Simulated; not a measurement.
## Au(111) + 2 layers Pd(111) / 5.0 Å vacuum / Au(111) under bias

How does Au(111) + 2 layers Pd(111) / 5.0 Å vacuum / Au(111) conduct as the bias rises, and where does the voltage fall?

Method: plane-wave DFT, PBE, PAW files; density and current solved under bias between two reservoirs (Landauer), atoms on ideal sites; PAW set soft_1.

## Step 1: The starting structure

The cell holds 24 atoms: 22 Au and 2 Pd. Its edges and angles: a = 2.884 Å, b = 2.884 Å, c = 70.333 Å, α = 90.0°, β = 90.0°, γ = 120.0°. It derives from Au and Pd. Regions: left lead, 13 atoms (11 Au and 2 Pd); right lead, 11 atoms (11 Au). Vacuum lies along c.

## Step 2: Under bias

The density is solved on a 8×8 mesh with one point along the slab's normal, since vacuum closes the cell; the transmission takes a finer 22×22 mesh, because tunnelling weighs small parts of the zone. The current is taken at 300 K, and the energy step of 0.036 eV resolves that Fermi function; the density is filled with the wider smearing of 0.1 eV, which the coarser mesh needs. The outer part of each lead acts as a reservoir. Both signs of the bias are run because the two electrodes differ.

File input.yaml:

```yaml
crystal:
  lattice:
    - [2.8837582304, 0.0, 0.0]
    - [-1.4418791152, 2.4974078859, 0.0]
    - [0.0, 0.0, 70.3334002889]
  atoms:
    - { symbol: Au, position: [0.0, 0.0, 0.0995259716] }
    - { symbol: Au, position: [0.3333333333, 0.6666666667, 0.1330033625] }
    - { symbol: Au, position: [0.6666666667, 0.3333333333, 0.1664807534] }
    - { symbol: Au, position: [0.0, 0.0, 0.1999581443] }
    - { symbol: Au, position: [0.3333333333, 0.6666666667, 0.2334355352] }
    - { symbol: Au, position: [0.6666666667, 0.3333333333, 0.2669129261] }
    - { symbol: Au, position: [0.0, 0.0, 0.300390317] }
    - { symbol: Au, position: [0.3333333333, 0.6666666667, 0.333867708] }
    - { symbol: Au, position: [0.6666666667, 0.3333333333, 0.3673450989] }
    - { symbol: Au, position: [0.0, 0.0, 0.4008224898] }
    - { symbol: Au, position: [0.3333333333, 0.6666666667, 0.4342998807] }
    - { symbol: Pd, position: [0.6666666667, 0.3333333333, 0.4655624306] }
    - { symbol: Pd, position: [0.0, 0.0, 0.4946101396] }
    - { symbol: Au, position: [0.6666666667, 0.3333333333, 0.5657001193] }
    - { symbol: Au, position: [0.0, 0.0, 0.5991775102] }
    - { symbol: Au, position: [0.3333333333, 0.6666666667, 0.6326549011] }
    - { symbol: Au, position: [0.6666666667, 0.3333333333, 0.666132292] }
    - { symbol: Au, position: [0.0, 0.0, 0.699609683] }
    - { symbol: Au, position: [0.3333333333, 0.6666666667, 0.7330870739] }
    - { symbol: Au, position: [0.6666666667, 0.3333333333, 0.7665644648] }
    - { symbol: Au, position: [0.0, 0.0, 0.8000418557] }
    - { symbol: Au, position: [0.3333333333, 0.6666666667, 0.8335192466] }
    - { symbol: Au, position: [0.6666666667, 0.3333333333, 0.8669966375] }
    - { symbol: Au, position: [0.0, 0.0, 0.9004740284] }
kpoints:
  mp_grid: { grid: [8, 8, 1] }
hamiltonian:
  xc: pbe
  pseudopotentials: { kind: paw, paw: { folder: soft_1 } }
scf:
  occupations: { method: fermi_dirac, width: 0.1 }
  max_iter: 80
output:
  current_voltage:
    leads: [[4, 5], [17, 18]]
    bias: [0.5, -0.5, 1.0, -1.0]
    kmesh: [22, 22]
    de: 0.036
    electrode_ends: [12, 13]
  write_potential: true
  write_density: true
  volumetric_format: npy
  elf: true
```

Command:

```console
$ dft run input.yaml --threads 4 --pin off --max-ram 15360MiB --backend cpu --events-out ev --progress --plain --runs-dir out
```

Numbers of over 12 decimals in the logs are rounded to 6 here.

Output:

```text
Engine: dft, aarch64-unknown-linux-gnu
Pseudopotentials: kind: paw
Pseudopotential: Au, paw, valence charge 19, recommended cutoff 420 eV (normal), soft_1/Au.paw
Pseudopotential: Pd, paw, valence charge 18, recommended cutoff 420 eV (normal), soft_1/Pd.paw
Functional definition: PBE
  parameter kappa = 0.804
  parameter beta = 0.066725
  exchange = pbe_x(kappa = kappa, mu = beta*pi^2/3)
  correlation = pbe_c(beta = beta)
Crystal: 24 atoms, lattice volume = 506.536 Å³
Basis set: ecut = 420 eV, 9895 PW (Γ)
Bands: 273, of which v1, the nominal top of the filled ones, is band 227 counted from 1 (226 counted from 0)
Symmetry: 6 space group operations
Space group: P3m1 (ITA 156), of the structure as read, at distance tolerance 8.0e-5 Å
k-points: 10 of 64 (time reversal used)
Non-local potential: Au, projectors of the file, l = 0: 3, l = 1: 2, l = 2: 2, l = 3: 1
Non-local potential: Pd, projectors of the file, l = 0: 2, l = 1: 2, l = 2: 2, l = 3: 1
PAW form: soft (Blöchl's): semilocal exchange-correlation on the pseudo side does not see the compensation charge
PAW one-centre angular grid: Au, 590 points (default); XC on 64 Gauss nodes
PAW one-centre angular grid: Pd, 590 points (default); XC on 64 Gauss nodes
Initial wavefunctions: pseudopotential atomic-orbital guess
Functional: x = pbe(κ = 0.804, μ = 0.219515), c = pbe(β = 0.066725)
SCF iter   1: F=—  HF=-303279.935062 eV  |F-HF|=—  |Δ(HF+E_count)|=         —  Δρ=1.04e-1  dr2=1.01e3  ethr=3.10e-3  ⟨swp⟩=5.6  Hψ=9574  notcnv=0  defer=128
preconditioner: auto → LDOS  [metal: Δε(μ)=0.039 eV  Ē_g=9.813 eV  σ=0.100 eV  W_gap=0.10  n_scr=184 (ndim 8)  ℏωp=26.7 eV  f_vac=0.191  D(μ)=11.49/eV (n_scr^D=44)  β→1.0]
SCF iter   2: F=—  HF=-303277.862710 eV  |F-HF|=—  |Δ(HF+E_count)|=    2.07e0  Δρ=7.77e-2  dr2=3.24e1  ethr=3.10e-3  ⟨swp⟩=3.0  Hψ=6091  notcnv=0  defer=260
SCF iter   3: F=—  HF=-303270.440020 eV  |F-HF|=—  |Δ(HF+E_count)|=    7.42e0  Δρ=1.04e-2  dr2=2.31e1  ethr=3.10e-3  ⟨swp⟩=2.2  Hψ=5450  notcnv=0  defer=299
SCF iter   4: F=—  HF=-303270.138335 eV  |F-HF|=—  |Δ(HF+E_count)|=   3.02e-1  Δρ=4.69e-3  dr2=3.61e-1  ethr=3.10e-3  ⟨swp⟩=2.0  Hψ=3410  notcnv=0  defer=292
SCF iter   5: F=—  HF=-303270.133049 eV  |F-HF|=—  |Δ(HF+E_count)|=   5.29e-3  Δρ=1.71e-3  dr2=1.11e-1  ethr=7.95e-5  ⟨swp⟩=2.8  Hψ=4722  notcnv=0  defer=285
SCF iter   6: F=—  HF=-303270.133829 eV  |F-HF|=—  |Δ(HF+E_count)|=   7.80e-4  Δρ=6.67e-4  dr2=3.36e-2  ethr=2.45e-5  ⟨swp⟩=2.0  Hψ=3242  notcnv=0  defer=285
SCF iter   7: F=—  HF=-303270.134001 eV  |F-HF|=—  |Δ(HF+E_count)|=   1.72e-4  Δρ=1.79e-4  dr2=1.24e-3  ethr=7.41e-6  ⟨swp⟩=1.0  Hψ=2445  notcnv=0  defer=285
SCF iter   8: F=—  HF=-303270.134120 eV  |F-HF|=—  |Δ(HF+E_count)|=   1.18e-4  Δρ=1.02e-4  dr2=2.58e-4  ethr=2.72e-7  ⟨swp⟩=2.0  Hψ=3665  notcnv=0  defer=285
SCF iter   9: F=—  HF=-303270.134177 eV  |F-HF|=—  |Δ(HF+E_count)|=   5.71e-5  Δρ=3.84e-5  dr2=5.96e-5  ethr=5.69e-8  ⟨swp⟩=2.0  Hψ=3168  notcnv=0  defer=285
SCF iter  10: F=—  HF=-303270.134621 eV  |F-HF|=—  |Δ(HF+E_count)|=   4.44e-4  Δρ=3.34e-5  dr2=1.55e-5  ethr=1.31e-8  ⟨swp⟩=2.0  Hψ=3449  notcnv=0  defer=285
SCF iter  11: F=—  HF=-303270.134620 eV  |F-HF|=—  |Δ(HF+E_count)|=   7.37e-7  Δρ=1.14e-5  dr2=5.96e-6  ethr=3.41e-9  ⟨swp⟩=2.3  Hψ=3935  notcnv=0  defer=285
SCF iter  12: F=—  HF=-303270.134620 eV  |F-HF|=—  |Δ(HF+E_count)|=   2.00e-7  Δρ=6.52e-6  dr2=7.86e-7  ethr=1.31e-9  ⟨swp⟩=2.0  Hψ=3070  notcnv=0  defer=285
SCF iter  13: F=—  HF=-303270.134620 eV  |F-HF|=—  |Δ(HF+E_count)|=   1.48e-8  Δρ=3.93e-6  dr2=1.52e-7  ethr=1.73e-10  ⟨swp⟩=2.0  Hψ=3624  notcnv=0  defer=285
SCF iter  14: F=-303270.134620 eV  HF=-303270.134620 eV  |F-HF|=1.86e-8  |Δ(HF+E_count)|=   1.39e-8  Δρ=1.06e-6  dr2=2.33e-8  ethr=2.20e-11  ⟨swp⟩=13.8  Hψ=12524  notcnv=0
SCF 1 converged in 14 iterations: F = -303270.134620 eV  dr2 = 2.33e-8
  greatest PAW one-centre occupation: 1.000 electrons in one spin orbital (limit 2), on the Au atom at site 13 (counted from 0), in its partial waves of l = 0
bias +0 V, iteration  1: dr2 1.60e-1 eV, mean Fermi level 15.3309 eV
bias +0 V, iteration  2: dr2 1.72e-3 eV, mean Fermi level 15.3262 eV
bias +0 V, iteration  3: dr2 4.15e-4 eV, mean Fermi level 15.3317 eV
bias +0 V, iteration  4: dr2 3.02e-5 eV, mean Fermi level 15.3307 eV
bias +0 V, iteration  5: dr2 5.73e-6 eV, mean Fermi level 15.3311 eV
bias +0 V, iteration  6: dr2 7.80e-7 eV, mean Fermi level 15.3312 eV
bias +0 V, iteration  7: dr2 1.32e-7 eV, mean Fermi level 15.3313 eV
bias +0 V, iteration  8: dr2 4.37e-8 eV, mean Fermi level 15.3312 eV
bias +0.5 V, iteration  1: dr2 1.75e2 eV, mean Fermi level 15.2873 eV
bias +0.5 V, iteration  2: dr2 2.29e1 eV, mean Fermi level 15.2920 eV
bias +0.5 V, iteration  3: dr2 1.97e-1 eV, mean Fermi level 15.3115 eV
bias +0.5 V, iteration  4: dr2 6.29e-3 eV, mean Fermi level 15.3159 eV
bias +0.5 V, iteration  5: dr2 9.64e-4 eV, mean Fermi level 15.3158 eV
bias +0.5 V, iteration  6: dr2 6.44e-5 eV, mean Fermi level 15.3161 eV
bias +0.5 V, iteration  7: dr2 8.04e-6 eV, mean Fermi level 15.3161 eV
bias +0.5 V, iteration  8: dr2 1.74e-6 eV, mean Fermi level 15.3161 eV
bias +0.5 V, iteration  9: dr2 6.23e-7 eV, mean Fermi level 15.3161 eV
bias +0.5 V, iteration 10: dr2 1.30e-7 eV, mean Fermi level 15.3161 eV
bias +0.5 V, iteration 11: dr2 1.37e-8 eV, mean Fermi level 15.3161 eV
bias -0.5 V, iteration  1: dr2 6.02e-2 eV, mean Fermi level 15.3482 eV
bias -0.5 V, iteration  2: dr2 5.68e-3 eV, mean Fermi level 15.3469 eV
bias -0.5 V, iteration  3: dr2 4.26e-4 eV, mean Fermi level 15.3472 eV
bias -0.5 V, iteration  4: dr2 2.36e-5 eV, mean Fermi level 15.3473 eV
bias -0.5 V, iteration  5: dr2 6.68e-6 eV, mean Fermi level 15.3474 eV
bias -0.5 V, iteration  6: dr2 2.82e-7 eV, mean Fermi level 15.3474 eV
bias -0.5 V, iteration  7: dr2 2.16e-8 eV, mean Fermi level 15.3473 eV
bias +1 V, iteration  1: dr2 3.77e-1 eV, mean Fermi level 15.3039 eV
bias +1 V, iteration  2: dr2 5.21e-2 eV, mean Fermi level 15.3001 eV
bias +1 V, iteration  3: dr2 5.67e-3 eV, mean Fermi level 15.2984 eV
bias +1 V, iteration  4: dr2 1.47e-3 eV, mean Fermi level 15.2975 eV
bias +1 V, iteration  5: dr2 4.07e-4 eV, mean Fermi level 15.2976 eV
bias +1 V, iteration  6: dr2 1.54e-5 eV, mean Fermi level 15.2974 eV
bias +1 V, iteration  7: dr2 7.74e-6 eV, mean Fermi level 15.2974 eV
bias +1 V, iteration  8: dr2 4.72e-6 eV, mean Fermi level 15.2974 eV
bias +1 V, iteration  9: dr2 1.84e-6 eV, mean Fermi level 15.2973 eV
bias +1 V, iteration 10: dr2 1.96e-7 eV, mean Fermi level 15.2974 eV
bias +1 V, iteration 11: dr2 9.33e-9 eV, mean Fermi level 15.2973 eV
bias -1 V, iteration  1: dr2 3.91e-1 eV, mean Fermi level 15.3683 eV
bias -1 V, iteration  2: dr2 8.25e-1 eV, mean Fermi level 15.3541 eV
bias -1 V, iteration  3: dr2 2.93e-2 eV, mean Fermi level 15.3649 eV
bias -1 V, iteration  4: dr2 1.16e-3 eV, mean Fermi level 15.3634 eV
bias -1 V, iteration  5: dr2 5.15e-5 eV, mean Fermi level 15.3631 eV
bias -1 V, iteration  6: dr2 6.93e-5 eV, mean Fermi level 15.3636 eV
bias -1 V, iteration  7: dr2 4.75e-6 eV, mean Fermi level 15.3634 eV
bias -1 V, iteration  8: dr2 3.35e-6 eV, mean Fermi level 15.3634 eV
bias -1 V, iteration  9: dr2 1.24e-7 eV, mean Fermi level 15.3633 eV
bias -1 V, iteration 10: dr2 4.28e-8 eV, mean Fermi level 15.3633 eV
transmission: 184 of 1820 steps passed
transmission: 365 of 1820 steps passed
[...]
transmission: 2080 of 2080 steps passed
WARN: The output density's exchange-correlation potential varies sharply where the density is thin. Do not read a vacuum level from v_tot or v_xc, or from such a field of the output density. On a cell that repeats whose density bears no net charge and no dipole along the vacuum's axis use v_es (v_loc + v_h of the components); under efield.dipole_correction with no amplitude use v_es + v_field, which holds any externa [...]
SCF converged after 14 iterations
Free energy (F): -303270.134620 eV
Harris-Foulkes:  -303270.134620 eV  (|F-HF|=1.86e-8)
Internal energy: -303269.705568 eV  (E = F + TS)
E sigma→0 (E₀):  -303269.920094 eV
Entropy (-TS):   -0.429052 eV (-17.877 meV/atom)
Fermi energy:    15.323005 eV
--- Per-component energies (eV) ---
  E_band       = -7179.204852
  E_kinetic    = 13620.302244
  E_local      = -748472.586279  (includes V_loc(G=0)·N_el)
  E_nonlocal   = 2899.483610
  E_hartree    = 370224.839559
  E_xc         = -5015.466309
  E_vxc        = -6105.185265  (∫ρ·V_xc dr)
  E_paw        = -221718.709942  (= ΣΔE_a)
  E_vpaw       = -9570.944273  (= ΣTr[D̂ρ^β])
  E_aug_tail   = 0.037906  (compensation charges beyond the density's cutoff)
  E_ewald      = 285192.393644
  E_smearing   = -0.429052  (= −TS)
  E_closure    = 0.000000  (closes the sum)
  Σ components = -303270.134620   (vs F -303270.134620, Δ=0.00e0)
--- Band table (eV; the first three rows and the last of 10) ---
  k-point 0: bands = [... 223 lower, 13.2689, 13.2689, 13.2796, 13.2796, 13.3380, 13.3380, 13.3446, 13.3446, ... 42 higher]
  k-point 1: bands = [... 223 lower, 13.3352, 13.3663, 13.3744, 13.3883, 13.5169, 13.6078, 13.9081, 14.1683, ... 42 higher]
  k-point 2: bands = [... 223 lower, 13.4595, 13.6693, 13.8593, 13.9526, 14.0328, 14.4231, 14.4987, 14.6817, ... 42 higher]
  k-point 9: bands = [... 223 lower, 17.4485, 17.6747, 17.6927, 17.7413, 17.7655, 18.0816, 18.1127, 18.1596, ... 42 higher]
--- Current–voltage curve ---
  leads      : [4, 5] from 7.00 to 30.55 and [17, 18] from 39.79 to 63.33 Å, reservoirs outside 21.98 and 48.35
  electrodes : end at 34.79 and 39.79 Å
  density    : 295 bands, filled at a thermal energy of 1.000e-1 eV; current at 300 K
  bias (V)   current (A)   every other point   every other energy   edges, levels   drop (V)   electrons moved   misfit (meV)   iterations
        +0      0.0000e0            0.0000e0             0.0000e0        0.0000e0     +0.000            0.00e0           48.7   8
      +0.5     2.3640e-6           2.3308e-6            2.3623e-6      7.3222e-13     +0.479           7.22e-3           49.2   11
      -0.5    -1.3186e-6          -1.2655e-6           -1.3189e-6      4.1596e-13     -0.485          -7.82e-3           48.9   7
        +1     3.8916e-6           3.4444e-6            3.8927e-6      9.6040e-13     +0.948           1.28e-2           52.2   11
        -1    -2.3884e-6          -2.3256e-6           -2.3886e-6      1.8616e-13     -0.973          -1.57e-2           48.7   10
  At 0 V the conductance is 2.7459e-6 S, 3.8127e13 S/m².
```

Wall time 16 min (4 threads of Arm Neoverse V1, shared host); peak memory 3.8 GiB; 57 min of CPU time.

This step gave:

- free energy: -303270.1346 eV
- energy at zero smearing: -303269.9201 eV
- Fermi energy: 15.32 eV
- conductance at 0 V: 3.81e13 S/m²
- conductance at 0 V per cell: 0.03544 G₀
- current at 0.5 V: 2.36e-6 A
- voltage drop at 0.5 V: 0.4786 V
- current at -0.5 V: -1.32e-6 A
- voltage drop at -0.5 V: -0.4845 V
- current at 1 V: 3.89e-6 A
- voltage drop at 1 V: 0.9484 V
- current at -1 V: -2.39e-6 A
- voltage drop at -1 V: -0.9734 V
- cell area: 7.202 Å²
- I/V at the lowest positive bias, per cell: 0.06102 G₀

Cell area 7.202 Å². Table of current through one cell, I by bias:

```csv
bias (V),"current through one cell, I (μA)"
-1.000,-2.39
-0.500,-1.32
0.000,0
0.500,2.36
1.000,3.89
```

Curves for up to five of the biases; the window between the two Fermi levels is ±V/2. The transmission per spin, zone mean by energy, zero at the mean Fermi level; read off at these points:

```csv
energy (eV),0 V,0.5 V,-0.5 V,1 V,-1 V
-0.792,-,-,-,0.0270,0.0872
-0.720,-,-,-,0.0262,0.0587
-0.648,-,-,-,0.0190,0.0294
-0.612,-,-,-,0.0185,0.0293
-0.540,-,0.0279,0.0869,0.0191,0.0321
-0.468,-,0.0343,0.0621,0.0208,0.0299
-0.396,-,0.0418,0.0335,0.0233,0.0312
-0.360,-,0.0465,0.0337,0.0271,0.0313
-0.288,0.0870,0.0626,0.0331,0.0369,0.0294
-0.216,0.0639,0.0716,0.0331,0.0420,0.0301
-0.144,0.0375,0.0877,0.0344,0.0496,0.0307
-0.108,0.0388,0.0964,0.0345,0.0560,0.0310
-0.036,0.0331,0.0767,0.0329,0.0693,0.0315
0.000,0.0353,0.0651,0.0333,0.0758,0.0318
0.036,0.0367,0.0511,0.0337,0.0771,0.0321
0.108,0.0377,0.0335,0.0343,0.0930,0.0323
0.144,0.0376,0.0293,0.0347,0.108,0.0323
0.216,0.0374,0.0342,0.0354,0.0760,0.0311
0.288,0.0383,0.0384,0.0360,0.0495,0.0297
0.360,-,0.0404,0.0362,0.0312,0.0303
0.396,-,0.0409,0.0361,0.0258,0.0306
0.468,-,0.0395,0.0344,0.0303,0.0309
0.540,-,0.0353,0.0334,0.0327,0.0300
0.612,-,-,-,0.0326,0.0307
0.648,-,-,-,0.0336,0.0311
0.720,-,-,-,0.0352,0.0317
0.792,-,-,-,0.0367,0.0322
```

Table of open channels of the leads at 0 V, zone mean by energy, zero at the Fermi level:

```csv
energy (eV),channels left,channels right
-0.288,0.775,0.775
-0.252,0.800,0.800
-0.216,0.800,0.800
-0.180,0.800,0.800
-0.144,0.800,0.800
-0.108,0.800,0.800
-0.072,0.800,0.800
-0.036,0.800,0.800
0.000,0.800,0.800
0.036,0.800,0.800
0.072,0.800,0.800
0.108,0.800,0.800
0.144,0.800,0.800
0.180,0.787,0.800
0.216,0.787,0.787
0.252,0.787,0.787
0.288,0.787,0.787
```

Hartree potential energy less that at 0 V, planar mean against z:

```csv
z (Å),0.5 V (eV),-0.5 V (eV),1 V (eV),-1 V (eV)
0,-0.0185,0.0117,-0.0352,0.0253
5,0.205,-0.209,0.409,-0.415
10,0.234,-0.232,0.464,-0.466
15,0.229,-0.230,0.453,-0.460
20,0.223,-0.224,0.440,-0.451
25,0.226,-0.225,0.446,-0.454
30,0.222,-0.226,0.437,-0.454
35,0.228,-0.233,0.451,-0.467
40,-0.246,0.253,-0.477,0.506
45,-0.255,0.260,-0.506,0.520
50,-0.253,0.258,-0.506,0.518
55,-0.258,0.261,-0.517,0.523
60,-0.262,0.264,-0.527,0.528
65,-0.249,0.247,-0.495,0.493
70,-0.0336,0.0269,-0.0654,0.0555
```

Valence density in the ca plane at fractional y = 1.000, with atoms of Au and Pd within 0.2 Å of it. It is the smooth field of the valence electrons, not physical close to the nuclei.

Ten steps, logarithmic in the rise over the least value, from '0' (0 e/Å³) to '9' (15 e/Å³), each cell a mean:
```
11111111124799742112111111124799841000000011
22111222223577532222221122223577531000000012
43222343222344322234322234322233310000000123
53223454321222212345432345422122110000000124
43223454321233212345432244422222210000000123
32212333222465422233321223222455421000000012
21111222124788742122211112223688731000000011
11111111125899852111111111124799852000000011
```
Columns run along c (16.0 Å, from fractional 0.34 to 0.56 of the cell), rows up along a (2.9 Å). Atoms in or near the plane, at fractional coordinates: Au at (0.40, 0.00), Pd at (0.49, 0.00).

[end of part 1 of 2]

[Logs are printed without paths, hosts, clocks, repeated set-up lines and the standing remarks that a program may print on its own settings, such as how far it seeks lower states.]

[Hosts, paths, dates, database ids (printed as entryN), source tags and the programs' standing remarks are cut or masked in the printed files.]
